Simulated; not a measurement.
# Changing one interface of HfN/MoSe2/HfN, part 2 of 3

The clean HfN/MoSe2/HfN junction against two with a changed interface. Both electrodes are HfN rock salt(111); the barrier is MoSe2 2H layers (two layers in the relaxed core). In the first transport cell, after relaxation, the nearest pair of electrode and barrier is Hf–Se at 2.72 Å, at a slant, at the lower face and Hf–Se at 2.72 Å, at a slant, at the upper one. Added layers are forced onto the same net, whatever their own spacing. All share a net of side 3.3 Å, which strains the lower electrode by +3.0 % and the barrier by +0.0 %, against typed lattice constants near PBE's. The first steps treat the bulk electrodes alone.

PBE+D3(BJ) DFT, plane waves, PAW files (the session's first sound run).

So far, transmission at the Fermi level (a spin, zone mean): step 4 (the open system: T(E), inserted clean, atomic planes in the barrier 6) 0.183; step 5 (conductance on a fine mesh, inserted clean, atomic planes in the barrier 6) 0.220.

## Step 6: Relaxing the interfaces, 16 atoms, inserted 2 monolayer of Zn at the left face

This step: PBE+D3(BJ) DFT, plane waves, PAW files.

System of this step: HfN/2 monolayer of Zn/MoSe2/HfN. The cell holds 16 atoms: 4 N, 4 Hf, 2 Zn, 4 Se and 2 Mo. Its edges and angles: a = 3.300 Å, b = 3.300 Å, c = 43.420 Å, α = 90.0°, β = 90.0°, γ = 120.0°. Vacuum lies along c.

The new interface needs a relaxation of its own, since bond lengths at the faces set the dipole and the overlap. A short slab in vacuum serves: only the barrier and the layers next to it are taken over, and later cells can add or drop layers in the barrier's middle. The dipole correction removes the field that unlike faces would set up across the vacuum. Dispersion is added because the sheets are held by van der Waals forces.

Input file input.yaml:

```yaml
crystal:
  lattice:
    - [3.3, 0.0, 0.0]
    - [-1.65, 2.8578838325, 0.0]
    - [0.0, 0.0, 43.4201622224]
  atoms:
    - { symbol: "N", position: [0.0, 0.0, 0.1842462025] }
    - { symbol: Hf, position: [0.33333333, 0.66666667, 0.2137263701] }
    - { symbol: "N", position: [0.66666667, 0.33333333, 0.2432065377] }
    - { symbol: Hf, position: [0.0, 0.0, 0.2726867053] }
    - { symbol: Zn, position: [0.33333333, 0.66666667, 0.3266515028] }
    - { symbol: Zn, position: [0.66666667, 0.33333333, 0.3671119688] }
    - { symbol: Se, position: [0.0, 0.0, 0.4339012172] }
    - { symbol: Mo, position: [0.66666667, 0.33333333, 0.472362612] }
    - { symbol: Se, position: [0.0, 0.0, 0.5108240068] }
    - { symbol: Se, position: [0.66666667, 0.33333333, 0.5836012567] }
    - { symbol: Mo, position: [0.0, 0.0, 0.6220626515] }
    - { symbol: Se, position: [0.66666667, 0.33333333, 0.6605240463] }
    - { symbol: Hf, position: [0.0, 0.0, 0.7273132947] }
    - { symbol: "N", position: [0.33333333, 0.66666667, 0.7567934623] }
    - { symbol: Hf, position: [0.66666667, 0.33333333, 0.7862736299] }
    - { symbol: "N", position: [0.0, 0.0, 0.8157537975] }
kpoints:
  mp_grid: { grid: [8, 8, 1] }
scf:
  occupations: { method: fermi_dirac, width: 0.1 }
  max_iter: 150
hamiltonian:
  xc: pbe
  dispersion: d3bj
efield:
  axis: 3
  dipole_correction: true
relax:
  f_tol: 0.04
  max_steps: 60
output:
  forces: true
```

Run with:

```console
$ dft run input.yaml --threads 4 --pin off --max-ram 10240MiB --backend cpu --events-out ev --progress --plain --runs-dir out
```

The job ended after 3.1 min (4 threads of Arm Neoverse V2, shared host; peak memory 1.7 GiB; 12 min of CPU time).

The steps of the relaxation:

```tsv
step	energy less that of the first step (eV)	largest force component (eV/Å)
1	0.0000	6.1159
2	-2.9745	2.2085
3	-3.8964	0.7333
4	-4.2871	0.6173
5	-4.4686	0.6550
6	-4.4869	0.8147
7	-4.5902	0.2897
8	-4.6400	0.0697
9	-4.6738	0.1132
10	-4.6786	0.0486
11	-4.6806	0.0203
```

Forces are held to the 6 operations that the run works with; a distortion that breaks them can't arise in this run.

The atoms that moved most (Å):

```tsv
atom	dx	dy	dz	length
N16	0.000	0.000	-1.316	1.316
N1	0.000	0.000	1.129	1.129
N14	0.000	0.000	-1.120	1.120
Hf13	0.000	0.000	-1.001	1.001
N3	0.000	0.000	0.958	0.958
Hf15	0.000	0.000	-0.759	0.759
Hf4	0.000	0.000	0.748	0.748
Hf2	0.000	0.000	0.572	0.572
```

This step gave:

```
free energy               : -102866.3339 eV
Fermi energy              : 7.808 eV
work function, upper face : 5.745 eV
work function, lower face : 5.195 eV
dipole moment             : -0.02866 e·Å
dipole field              : -0.01266 V/Å
```

The largest force component on a free atom ends at 0.020 eV/Å. The work functions of the outer faces are 5.20 and 5.75 eV.

## Step 7: The open system: T(E), inserted 2 monolayer of Zn at the left face, gap between the electrodes 17.99 Å

This step: PBE DFT, plane waves, PAW files; ballistic transmission by layer matching between semi-infinite leads.

System of this step: HfN/2 monolayer of Zn/MoSe2/HfN. The cell holds 38 atoms: 16 Hf, 14 N, 2 Zn, 4 Se and 2 Mo. Its edges and angles: a = 3.300 Å, b = 3.300 Å, c = 67.242 Å, α = 90.0°, β = 90.0°, γ = 120.0°. Regions: left electrode, 15 atoms (8 Hf and 7 N); barrier, 8 atoms (2 Zn, 4 Se and 2 Mo); right electrode, 15 atoms (8 Hf and 7 N). Vacuum lies along c.

A wide window again for the changed junction, to set beside the clean one.

Input file input.yaml:

```yaml
crystal:
  lattice:
    - [3.3, 0.0, 0.0]
    - [-1.65, 2.8578838325, 0.0]
    - [0.0, 0.0, 67.2416725584]
  atoms:
    - { symbol: Hf, position: [0.33333333, 0.66666667, 0.1041021101] }
    - { symbol: "N", position: [0.66666667, 0.33333333, 0.1229886965] }
    - { symbol: Hf, position: [0.0, 0.0, 0.1418752829] }
    - { symbol: "N", position: [0.33333333, 0.66666667, 0.1607618693] }
    - { symbol: Hf, position: [0.66666667, 0.33333333, 0.1796484557] }
    - { symbol: "N", position: [0.0, 0.0, 0.1985350421] }
    - { symbol: Hf, position: [0.33333333, 0.66666667, 0.2174216285] }
    - { symbol: "N", position: [0.66666667, 0.33333333, 0.2363082149] }
    - { symbol: Hf, position: [0.0, 0.0, 0.2551948013] }
    - { symbol: "N", position: [0.33333333, 0.66666667, 0.2740813877] }
    - { symbol: Hf, position: [0.66666667, 0.33333333, 0.2929679741] }
    - { symbol: "N", position: [0.0, 0.0, 0.3118545605] }
    - { symbol: Hf, position: [0.33333333, 0.66666667, 0.3307411469] }
    - { symbol: "N", position: [0.66666667, 0.33333333, 0.3496277333] }
    - { symbol: Hf, position: [0.0, 0.0, 0.3655363827] }
    - { symbol: Zn, position: [0.33333333, 0.66666667, 0.3973728187] }
    - { symbol: Zn, position: [0.66666667, 0.33333333, 0.4234001161] }
    - { symbol: Se, position: [0.0, 0.0, 0.4585841863] }
    - { symbol: Mo, position: [0.66666667, 0.33333333, 0.4837636204] }
    - { symbol: Se, position: [0.0, 0.0, 0.5085467041] }
    - { symbol: Se, position: [0.66666667, 0.33333333, 0.5529676638] }
    - { symbol: Mo, position: [0.0, 0.0, 0.5776832835] }
    - { symbol: Se, position: [0.66666667, 0.33333333, 0.6042234451] }
    - { symbol: Hf, position: [0.0, 0.0, 0.6331033726] }
    - { symbol: "N", position: [0.33333333, 0.66666667, 0.6503722667] }
    - { symbol: Hf, position: [0.66666667, 0.33333333, 0.6692588531] }
    - { symbol: "N", position: [0.0, 0.0, 0.6881454395] }
    - { symbol: Hf, position: [0.33333333, 0.66666667, 0.7070320259] }
    - { symbol: "N", position: [0.66666667, 0.33333333, 0.7259186123] }
    - { symbol: Hf, position: [0.0, 0.0, 0.7448051987] }
    - { symbol: "N", position: [0.33333333, 0.66666667, 0.7636917851] }
    - { symbol: Hf, position: [0.66666667, 0.33333333, 0.7825783715] }
    - { symbol: "N", position: [0.0, 0.0, 0.8014649579] }
    - { symbol: Hf, position: [0.33333333, 0.66666667, 0.8203515443] }
    - { symbol: "N", position: [0.66666667, 0.33333333, 0.8392381307] }
    - { symbol: Hf, position: [0.0, 0.0, 0.8581247171] }
    - { symbol: "N", position: [0.33333333, 0.66666667, 0.8770113035] }
    - { symbol: Hf, position: [0.66666667, 0.33333333, 0.8958978899] }
kpoints:
  mp_grid: { grid: [12, 12, 1] }
scf:
  occupations: { method: fermi_dirac, width: 0.1 }
  max_iter: 150
hamiltonian:
  xc: pbe
output:
  transmission:
    kmesh: [12, 12]
    e_range: [-4, 2]
    de: 0.1
    leads: [[6, 8], [30, 32]]
  dos: { projected: true, e_range: [-6, 5], de: 0.05 }
  write_potential: true
  write_density: true
  volumetric_format: npy
  elf: true
```

The job ended after 8 min (4 threads; peak memory 7.4 GiB; 32 min of CPU time).

Numbers from this step:

| Item | Value |
| --- | --- |
| free energy | -295390.9459 eV |
| Fermi energy | 15.90 eV |
| transmission at the Fermi level (a spin, zone mean) | 0.05283 |
| channels of the lower lead | 1.326 |
| channels of the upper lead | 1.326 |
| potential step in the lower lead | 33.3 meV |
| potential step in the upper lead | 17.8 meV |

One spin. The transmission, zone mean by energy, zero at the Fermi level:

```tsv
energy (eV)	transmission, zone mean
-4.00	0.0618
-3.80	0.0733
-3.70	0.0592
-3.40	0.0147
-3.10	0.00158
-2.90	5.5e-4
-2.60	9.7e-4
-2.30	0.00149
-2.10	0.0651
-2.00	0.0251
-1.70	0.0583
-1.40	0.00234
-1.10	7.2e-4
-0.90	0.00155
-0.60	0.00510
-0.30	0.0529
0.00	0.0528
0.30	0.0970
0.50	0.236
0.60	0.229
0.90	0.123
1.10	0.154
1.30	0.227
1.40	0.182
1.70	0.235
2.00	0.162
```

One spin. Open channels, zone mean against energy, zero at the Fermi level:

```tsv
energy (eV)	lower lead	upper lead
-4.00	0.938	0.938
-3.80	0.854	0.854
-3.60	0.312	0.312
-3.40	0.208	0.208
-3.20	0.125	0.125
-3.00	0.167	0.167
-2.80	0.194	0.194
-2.60	0.271	0.271
-2.30	0.312	0.312
-2.10	0.396	0.396
-1.90	0.521	0.521
-1.70	0.521	0.521
-1.50	0.729	0.729
-1.30	0.729	0.729
-1.10	0.812	0.812
-0.90	0.896	0.979
-0.70	1.10	1.10
-0.50	1.12	1.20
-0.30	1.33	1.33
-0.10	1.28	1.28
0.00	1.33	1.33
0.10	1.33	1.38
0.30	1.42	1.42
0.60	1.71	1.71
0.80	1.58	1.58
1.00	1.83	1.83
1.20	1.75	1.62
1.40	1.71	1.71
1.60	1.88	1.79
1.80	1.92	1.92
2.00	1.98	1.98
```

Transmission over k1 and k2. At 0.0000 eV from the Fermi level; zeros and values more than six decades under the largest are shown at that floor.

log10 of the mean of each cell; the least values stand at a floor. Values, 12 rows by 12 columns:
```
-4.6 -4.4 -3.2 -1.3 -1.3 -3.2 -4.4 -4.6 -4.2 -1.0 -1.0 -4.2
-3.0 -3.2 -2.2 -1.7 -0.8 -1.7 -2.2 -3.2 -3.0 -1.0 -6.3 -1.0
-1.6 -1.3 -1.7 -0.3 -1.1 -1.1 -0.3 -1.7 -1.3 -1.6 -1.0 -1.0
-3.0 -1.3 -0.8 -1.1 -1.7 -3.2 -1.7 -1.1 -0.8 -1.3 -3.0 -4.2
-4.6 -3.2 -1.7 -1.1 -3.2 -4.3 -4.3 -3.2 -1.1 -1.7 -3.2 -4.6
-4.5 -4.4 -2.2 -0.3 -1.7 -4.3 -6.3 -4.3 -1.7 -0.3 -2.2 -4.4
-4.6 -4.6 -3.2 -1.7 -1.1 -3.2 -4.3 -4.3 -3.2 -1.1 -1.7 -3.2
-3.0 -4.2 -3.0 -1.3 -0.8 -1.1 -1.7 -3.2 -1.7 -1.1 -0.8 -1.3
-1.6 -1.0 -1.0 -1.6 -1.3 -1.7 -0.3 -1.1 -1.1 -0.3 -1.7 -1.3
-3.0 -1.0 -6.3 -1.0 -3.0 -3.2 -2.2 -1.7 -0.8 -1.7 -2.2 -3.2
-4.6 -4.2 -1.0 -1.0 -4.2 -4.6 -4.4 -3.2 -1.3 -1.3 -3.2 -4.4
-4.5 -4.6 -3.0 -1.6 -3.0 -4.6 -4.5 -4.6 -3.0 -1.6 -3.0 -4.6
```
Columns: k1 (b1) from -0.5 to 0.417; rows upwards: k2 (b2) from -0.5 to 0.417.

Open channels of the lower lead over k1 and k2. At 0.0000 eV from the Fermi level.

Ten even steps from '0' (0.00) to '9' (2.00):
```
555995555555
555595555505
995599559955
599959599955
555999999555
555559995555
555599999955
555999595999
955995599559
550555559555
555555559955
555955555955
```
Columns: k1 (b1) from -0.5 to 0.417; rows upwards: k2 (b2) from -0.5 to 0.417.

Projected DOS an atom over height of the atomic layer and energy from the Fermi level. Layers: Hf N Hf N Hf N Hf N Hf N Hf N Hf N Hf Zn Zn Se Mo Se Se Mo Se Hf N Hf N Hf N Hf N Hf N Hf N Hf N Hf; projections on atoms miss part of the total, and the computed bands can run out at the top of the range; a column is the mean of 3 neighbouring layers, the last of those left over.

Values in states/eV, 22 rows by 13 columns, each cell a mean:
```
0.72 0.58 0.97 0.54 0.57 0.02 0.06 0.47 0.48 0.80 0.57 0.79 0.50
0.75 0.63 1.01 0.64 0.68 0.06 0.09 0.56 0.58 1.01 0.60 0.94 0.50
1.02 0.65 0.99 0.64 0.85 0.13 0.16 0.55 0.70 1.05 0.69 1.12 0.72
1.21 0.64 0.94 0.58 0.86 0.13 0.20 0.59 0.65 0.92 0.56 1.04 0.95
0.99 0.60 0.98 0.62 0.82 0.14 0.42 0.68 0.68 0.99 0.62 1.02 0.85
0.75 0.41 0.72 0.42 0.68 0.19 0.77 0.66 0.44 0.67 0.45 0.63 0.65
0.74 0.33 0.55 0.35 0.57 0.18 1.00 0.83 0.34 0.55 0.36 0.51 0.80
0.60 0.30 0.41 0.33 0.54 0.27 1.06 0.89 0.28 0.47 0.29 0.46 0.68
0.52 0.31 0.44 0.31 0.49 0.26 1.10 1.10 0.28 0.44 0.29 0.41 0.49
0.57 0.26 0.35 0.25 0.43 0.17 0.44 0.92 0.28 0.41 0.24 0.36 0.72
0.67 0.25 0.37 0.24 0.42 0.06 0.11 0.64 0.19 0.32 0.22 0.29 0.81
0.63 0.17 0.28 0.17 0.43 0.11 0.12 0.32 0.17 0.29 0.20 0.30 0.73
0.51 0.14 0.22 0.13 0.35 0.08 0.26 0.27 0.17 0.19 0.14 0.23 0.54
0.22 0.12 0.13 0.11 0.43 0.40 0.99 0.66 0.14 0.15 0.11 0.21 0.20
0.11 0.08 0.10 0.10 0.35 0.31 0.57 0.51 0.11 0.12 0.08 0.13 0.07
0.05 0.05 0.07 0.06 0.14 0.34 1.07 0.41 0.06 0.06 0.05 0.06 0.03
0.03 0.07 0.07 0.07 0.12 0.50 1.02 0.54 0.07 0.07 0.09 0.05 0.03
0.10 0.29 0.21 0.26 0.10 0.33 0.96 0.62 0.16 0.17 0.29 0.15 0.11
0.37 0.66 0.42 0.65 0.26 0.37 0.79 0.66 0.40 0.45 0.59 0.46 0.43
0.79 0.85 0.67 0.93 0.54 0.42 0.74 0.50 0.81 0.63 0.80 0.67 1.00
1.29 1.74 1.50 1.82 1.25 0.47 0.63 0.61 1.72 1.45 1.83 1.37 1.43
0.83 1.19 0.81 1.01 0.94 0.32 0.80 0.77 1.43 0.88 1.13 0.95 0.85
```
Columns: height of the atomic layer (Å) from 8.27 to 59.6 (not evenly spaced); rows upwards: energy from the Fermi level (eV) from -6 to 5.

Valence density in the ca plane at fractional y = 0.333, with atoms of N and Hf and Zn and Mo and Se within 0.2 Å of it. It is the smooth field of the valence electrons, not physical close to the nuclei.

Ten steps, logarithmic in the rise over the least value, from '0' (0 e/Å³) to '9' (32 e/Å³), each cell a mean:
```
00112221100000000122100001111333211100000123
00123442100000001256410000013565310000001367
00124553100000001389720000014666410000001489
00124543100000001378620000014666410000001478
00112332100000000134310000112454211000001245
11111111110000000011100011111222111100000112
12211111221001110000000011111111111110000000
12211012221011110000000012211000112210000000
11111111211001100000000011111111111110000011
```
Columns run along c (16.0 Å, from fractional 0.32 to 0.56 of the cell), rows up along a (3.3 Å). Atoms in or near the plane, at fractional coordinates: N at (0.35, 0.67), Zn at (0.42, 0.67), Mo at (0.48, 0.67), Se at (0.55, 0.67).

ELF in the ca plane at fractional y = 0.333, with atoms of N and Hf and Zn and Mo and Se within 0.2 Å of it. It is the smooth field of the valence electrons, not physical close to the nuclei.

Values, 5 rows by 16 columns, each cell a mean:
```
0.16 0.56 0.60 0.18 0.31 0.24 0.20 0.15 0.20 0.39 0.41 0.48 0.39 0.22 0.44 0.73
0.27 0.64 0.60 0.33 0.27 0.23 0.10 0.07 0.11 0.17 0.57 0.60 0.22 0.06 0.62 0.48
0.17 0.57 0.61 0.18 0.31 0.24 0.19 0.15 0.18 0.37 0.42 0.49 0.37 0.20 0.45 0.73
0.19 0.21 0.20 0.19 0.30 0.21 0.28 0.19 0.43 0.68 0.36 0.31 0.65 0.57 0.13 0.40
0.19 0.20 0.20 0.21 0.30 0.21 0.28 0.19 0.44 0.68 0.37 0.31 0.66 0.58 0.12 0.38
```
Columns run along c (16.0 Å, from fractional 0.32 to 0.56 of the cell), rows up along a (3.3 Å). Atoms in or near the plane, at fractional coordinates: N at (0.35, 0.67), Zn at (0.42, 0.67), Mo at (0.48, 0.67), Se at (0.55, 0.67).

Electrostatic potential energy in the ca plane at fractional y = 0.333, with atoms of N and Hf and Zn and Mo and Se within 0.2 Å of it. With pseudopotentials it is smooth inside the atoms' cores, unlike the true potential.

Ten even steps from '0' (-36 eV) to '9' (19 eV), each cell a mean:
```
88888999999976689999998643689999999876678888
26899999999742258999996100168999999756657999
03899999999620137999985000058999999668757999
04899999999731148999986000058999999667757999
57889999999864468999997411379999999865568999
88878999999988899998888766788899999987788888
87667899889999999988789999998789999999998767
87667898888999999987778999997778999999998667
88777899889999999998888888888889999998898777
```
Columns run along c (16.0 Å, from fractional 0.35 to 0.59 of the cell; values clipped at the 3rd and 97th percentile), rows up along a (3.3 Å). Atoms in or near the plane, at fractional coordinates: Zn at (0.42, 0.67), Mo at (0.48, 0.67), Se at (0.55, 0.67).

At the Fermi level the transmission is 0.053, as a zone mean for one spin on this coarse mesh. In the worse lead the potential repeats within 33 meV, which the program flags as too much for a lead, so G carries that doubt.

## Step 8: Conductance, inserted 2 monolayer of Zn at the left face, gap between the electrodes 17.99 Å

The conductance of the changed junction, on the mesh and energies of the first conductance run.

Changes to input.yaml since step 7:

```diff
@@ -53,10 +53,5 @@
   transmission:
-    kmesh: [12, 12]
-    e_range: [-4, 2]
-    de: 0.1
+    kmesh: [30, 30]
+    e_range: [-0.26, 0.27]
+    de: 0.0375
     leads: [[6, 8], [30, 32]]
-  dos: { projected: true, e_range: [-6, 5], de: 0.05 }
-  write_potential: true
-  write_density: true
-  volumetric_format: npy
-  elf: true
```

It took 7.7 min on 4 threads; peak memory 6 GiB; 30 min of CPU time.

Numbers from this step:

| Quantity | Value |
| --- | --- |
| transmission at the Fermi level (a spin, zone mean) | 0.04940 |
| channels of the lower lead | 1.379 |
| channels of the upper lead | 1.379 |
| junction conductance | 4.17e13 S/m² |
| error estimates by source, in the log's order | 0.1, 0.1, 11.6, 46.1, 0.4 % |
| resistance-area product beyond the leads | 0.02311 Ω um² |

One spin. The transmission, zone mean by energy, zero at the Fermi level:

```tsv
energy (eV)	transmission, zone mean
-0.260	0.0333
-0.223	0.0364
-0.185	0.0431
-0.147	0.0456
-0.110	0.0497
-0.072	0.0535
-0.035	0.0536
0.003	0.0494
0.040	0.0483
0.077	0.0515
0.115	0.0536
0.152	0.0637
0.190	0.0805
0.228	0.0994
0.265	0.118
```

One spin. Open channels, zone mean against energy, zero at the Fermi level:

```tsv
energy (eV)	lower lead	upper lead
-0.260	1.26	1.26
-0.223	1.29	1.29
-0.185	1.31	1.31
-0.147	1.33	1.35
-0.110	1.35	1.34
-0.072	1.37	1.37
-0.035	1.38	1.39
0.003	1.38	1.38
0.040	1.39	1.39
0.077	1.39	1.39
0.115	1.41	1.41
0.152	1.43	1.45
0.190	1.43	1.45
0.228	1.45	1.45
0.265	1.45	1.47
```

Transmission over k1 and k2. At 0.0025 eV from the Fermi level; zeros and values more than six decades under the largest are shown at that floor.

log10 of the mean of each cell. Values, 12 rows by 16 columns:
```
-4.6 -4.5 -3.5 -2.2 -1.3 -1.5 -2.7 -4.0 -4.5 -4.6 -4.3 -1.9 -1.2 -1.4 -3.2 -4.5
-3.3 -3.5 -2.8 -1.3 -1.1 -0.9 -1.3 -1.3 -2.7 -3.5 -3.3 -2.0 -1.1 -1.5 -1.3 -1.8
-1.8 -1.6 -1.3 -0.7 -0.7 -0.9 -1.0 -0.8 -0.5 -1.4 -1.6 -1.6 -1.3 -1.3 -1.2 -1.2
-1.9 -1.2 -0.9 -1.0 -0.7 -1.1 -2.0 -1.2 -0.8 -1.0 -0.9 -1.0 -1.5 -1.9 -2.6 -2.0
-3.6 -2.5 -1.3 -1.0 -1.3 -2.5 -3.1 -3.7 -3.0 -2.1 -1.2 -1.0 -1.5 -2.4 -4.4 -4.6
-4.5 -4.0 -1.5 -0.7 -0.5 -1.6 -3.2 -5.6 -4.8 -3.6 -1.8 -0.7 -0.5 -1.2 -4.3 -4.5
-4.6 -4.6 -3.4 -1.1 -0.9 -1.0 -2.3 -3.6 -4.4 -4.1 -3.2 -1.2 -0.8 -1.0 -2.1 -4.0
-3.6 -4.4 -3.4 -2.2 -1.1 -0.9 -1.2 -1.6 -2.3 -3.3 -2.4 -1.6 -1.1 -0.9 -1.2 -2.3
-1.8 -1.4 -1.4 -1.5 -1.3 -1.1 -1.1 -0.8 -0.6 -1.2 -1.3 -0.6 -0.6 -1.0 -1.1 -1.4
-2.0 -1.2 -1.4 -1.4 -1.4 -2.2 -2.3 -1.2 -0.7 -1.1 -0.9 -1.0 -0.7 -0.9 -1.9 -2.3
-4.3 -2.9 -1.2 -1.2 -1.4 -3.8 -4.4 -4.4 -3.4 -1.9 -1.3 -1.0 -1.5 -2.1 -4.2 -4.3
-4.5 -4.5 -2.2 -1.5 -1.5 -3.1 -4.5 -4.5 -4.5 -4.0 -2.6 -1.6 -1.6 -3.0 -4.4 -4.5
```
Columns: k1 (b1) from -0.5 to 0.467; rows upwards: k2 (b2) from -0.5 to 0.467.

G = 4.2e13 S/m² (1/G = 0.0240 Ω µm²), 0.23 times the clean junction. The largest error estimate is 46 %, from the leads' potential steps. In the worse lead the potential repeats within 33 meV, which the program flags as too much for a lead, so G carries that doubt.

(Part 2 of 3 ends here.)

[Logs are printed without paths, hosts, clocks, repeated set-up lines and the standing remarks that a program may print on its own settings, such as how far it seeks lower states.]

[Hosts, paths, dates, database ids (printed as entryN), source tags and the programs' standing remarks are cut or masked in the printed files.]
